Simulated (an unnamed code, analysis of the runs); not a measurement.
# A defect in a wire: Nb wire along [100], 2 atoms a period, divacancy of Nb and Nb, part 2 of 2

Aim: how much does this defect scatter, and at which energies?

unnamed code; DFT PBE, plane waves, PAW; relaxation of a wire's period (the session's first sound run).

So far. Step 4 (Relaxing the junction): The largest force component on a free atom ends at 0.017 eV/Å, under the limit of 0.07.  2 atoms of the wire itself, hydrogen apart, moved by over 0.45 Å, up to 0.68 Å. Step 5 (Transmission): The transmission at the computed energy nearest the Fermi level is 0.263, with 4 channels a spin open in the lead. At its weakest place the cell's atoms lie 5.29 Å apart, against 2.41 Å in the perfect wire: the wire is cut there, and this is tunnelling through vacuum.

### Step 6. Landauer integrals

This step: Landauer integrals over the computed T(E), interpolated linearly between its energies (analysis of the runs above).

Conductance and thermopower are moments of T(E) over the thermal window; sliding the window along E stands for a gate that leaves T(E) rigid.

Numbers from this step:

```yaml
conductance_at_300_k_interpolated_from_t_e: 0.2470 G₀
thermopower_at_300_k: -5.364 μV/K
lorenz_number_over_l0: 0.9305
```

T(E) held rigid; rough near sharp steps of T(E). Conductance at 300 K against shift of the leads' level:

| shift of the leads' level (eV) | conductance at 300 K (G₀) |
| --- | --- |
| -1.150 | 0.0458 |
| -1.050 | 0.0583 |
| -1.000 | 0.0658 |
| -0.900 | 0.0829 |
| -0.850 | 0.0922 |
| -0.750 | 0.110 |
| -0.650 | 0.326 |
| -0.600 | 0.629 |
| -0.500 | 0.769 |
| -0.450 | 0.630 |
| -0.350 | 0.471 |
| -0.300 | 0.548 |
| -0.200 | 0.682 |
| -0.100 | 0.252 |
| -0.050 | 0.224 |
| 0.050 | 0.241 |
| 0.100 | 0.204 |
| 0.200 | 0.196 |
| 0.300 | 0.154 |
| 0.350 | 0.141 |
| 0.450 | 0.132 |
| 0.500 | 0.132 |
| 0.600 | 0.141 |
| 0.650 | 0.149 |
| 0.750 | 0.173 |
| 0.850 | 0.239 |
| 0.900 | 0.333 |
| 1.000 | 0.519 |
| 1.050 | 0.536 |
| 1.150 | 0.545 |

T(E) held rigid; rough near sharp steps of T(E). The thermopower at 300 K by shift of the leads' level:

shift of the leads' level (eV), thermopower at 300 K (μV/K) and a bar from the least value:
```
   -1.150        -17 ###############
   -1.100        -18 ###############
   -1.050        -18 ###############
   -0.950        -17 ###############
   -0.900        -16 ###############
   -0.850        -15 ###############
   -0.800        -15 ###############
   -0.700        -97 ##
   -0.650       -109 
   -0.600        -58 ########
   -0.550        -12 ################
   -0.450         31 #######################
   -0.400         23 #####################
   -0.350         -6 #################
   -0.300        -27 #############
   -0.200         26 ######################
   -0.150         76 ##############################
   -0.100         58 ###########################
   -0.050          0 ##################
    0.050         15 ####################
    0.100         14 ####################
    0.150          1 ##################
    0.200         12 ####################
    0.300         15 ####################
    0.350         10 ###################
    0.400          5 ###################
    0.450          1 ##################
    0.550         -5 #################
    0.600         -7 #################
    0.650         -9 ################
    0.700        -11 ################
    0.800        -25 ##############
    0.850        -41 ###########
    0.900        -49 ##########
    0.950        -30 #############
    1.050         -3 #################
    1.100         -1 #################
    1.150          0 ##################
```

The two levels move by half the bias each and T(E) is held rigid. The current from the zero-bias T(E) by bias:

| bias (V) | current from the zero-bias T(E) (μA) |
| --- | --- |
| 0.000 | 0 |
| 0.100 | 1.87 |
| 0.200 | 3.62 |
| 0.300 | 5.68 |
| 0.400 | 8.67 |
| 0.500 | 12.1 |
| 0.600 | 15.1 |
| 0.700 | 17.6 |
| 0.800 | 20.0 |
| 0.900 | 22.7 |
| 1.000 | 25.9 |
| 1.100 | 29.6 |
| 1.200 | 32.9 |
| 1.300 | 35.4 |
| 1.400 | 36.8 |
| 1.500 | 37.9 |
| 1.600 | 39.1 |
| 1.700 | 40.3 |
| 1.800 | 41.7 |
| 1.900 | 43.5 |
| 2.000 | 45.7 |

By hand, Mott's formula: S = −(π²k²T/3e) d ln T/dE, and π²k²T/3e = 7.33 μV/K × eV at 300 K. The computed T is 0.214 at -0.050 eV and 0.292 at +0.050 eV, so d ln T/dE ≈ 3.13 per eV and S ≈ -22.9 μV/K, against -5.36 from the integrals. The two differ since ln T is not straight over the thermal window.

The thermopower is -5.36 μV/K. The Lorenz ratio is 0.93, where the Wiedemann-Franz law gives 1. Moving the level by up to 0.1 eV either way gives -5.4 to 58 μV/K.

### Step 7. The perfect wire

This step: DFT PBE, plane waves, PAW; channels and complex bands of a perfect wire; changed: output.transmission.de = 0.5, output.transmission.e_range = [-2, 2], scf.max_iter = 100 (unnamed code).

System of this step: Nb wire along [100], 2 atoms a period. The cell holds 2 atoms: 2 Nb. Cell: a = 8.455 Å, b = 8.455 Å, c = 2.828 Å, α = 90.0°, β = 90.0°, γ = 90.0°. Vacuum lies along a and b. The structure's axis is c.

The input of the run on the perfect lead is made doubtful on purpose.

The input, input.yaml:

```yaml
crystal:
  lattice:
    - [8.455, 0.0, 0.0]
    - [0.0, 8.455, 0.0]
    - [0.0, 0.0, 2.8283752419]
  atoms:
    - { symbol: Nb, position: [0.418311599, 0.418311599, 0.0] }
    - { symbol: Nb, position: [0.581688401, 0.581688401, 0.5] }
kpoints:
  mp_grid: { grid: [1, 1, 29] }
scf:
  occupations: { method: fermi_dirac, width: 0.05 }
  max_iter: 100
hamiltonian:
  xc: pbe
output:
  transmission:
    e_range: [-2, 2]
    de: 0.5
    kmesh: [1, 1]
    reduced_basis: true
    leads: [[0, 0]]
basis:
  ecutwfc: "340 eV"
```

The run is started by

```console
$ dft run input.yaml --threads 8 --pin off --max-ram 16384MiB --backend cpu --events-out ev --progress --plain --runs-dir out
```

Elapsed: 4.8 s, on 8 threads of Arm Neoverse V2, shared host; peak memory 0.84 GiB.

Residual by cycle:

cycle, log10 residual and a bar from the least value:
```
        1       -1.3 ##############################
        2       -1.9 ###########################
        3       -2.7 #######################
        4       -3.9 ##################
        5       -5.2 ###########
        6       -6.2 #######
        7       -7.5
```

The run finished. A setting was moved off its sound value on purpose, so it serves as a test and not as the result.

The fault put into the input: an energy step too wide for a conductance (output.transmission.de = 0.5 and output.transmission.e_range = [-2, 2]).

### Step 8. What came out

```json
{
  "conductance, divacancy of Nb and Nb": "0.247 G₀",
  "thermopower, divacancy of Nb and Nb": "-5.36 μV/K"
}
```

**Reading.** Summed over the computed window, 6 % of the lead's open channels pass the defect; the conductance at 300 K is 0.247 G₀. The energy step of 0.05 eV was too wide for the program's own thermal average, so the values at 300 K come from a linear interpolation of T(E) and are rough where T(E) is steep. Transport is coherent and elastic here: the atoms are frozen, so scattering by vibrations plays no part. With divacancy of Nb and Nb the wire is cut, so that conductance is tunnelling through vacuum and no measure of the defect's scattering. With divacancy of Nb and Nb several atoms of the wire itself moved far in the relaxation, so the changed stretch between the held leads may scatter as well as the defect. The free region is short: held atoms still bear up to 1.5 eV/Å after a relaxation. A junction with open d shells ran without spin, and none was tried there; atoms at the junction may want a moment. A cutoff under the files' recommended one was taken to save time; its effect on T(E) was not tested here.

[Logs are printed without paths, hosts, clocks, repeated set-up lines and the standing remarks that a program may print on its own settings, such as how far it seeks lower states.]

[Hosts, paths, dates, database ids (printed as entryN), source tags and the programs' standing remarks are cut or masked in the printed files.]
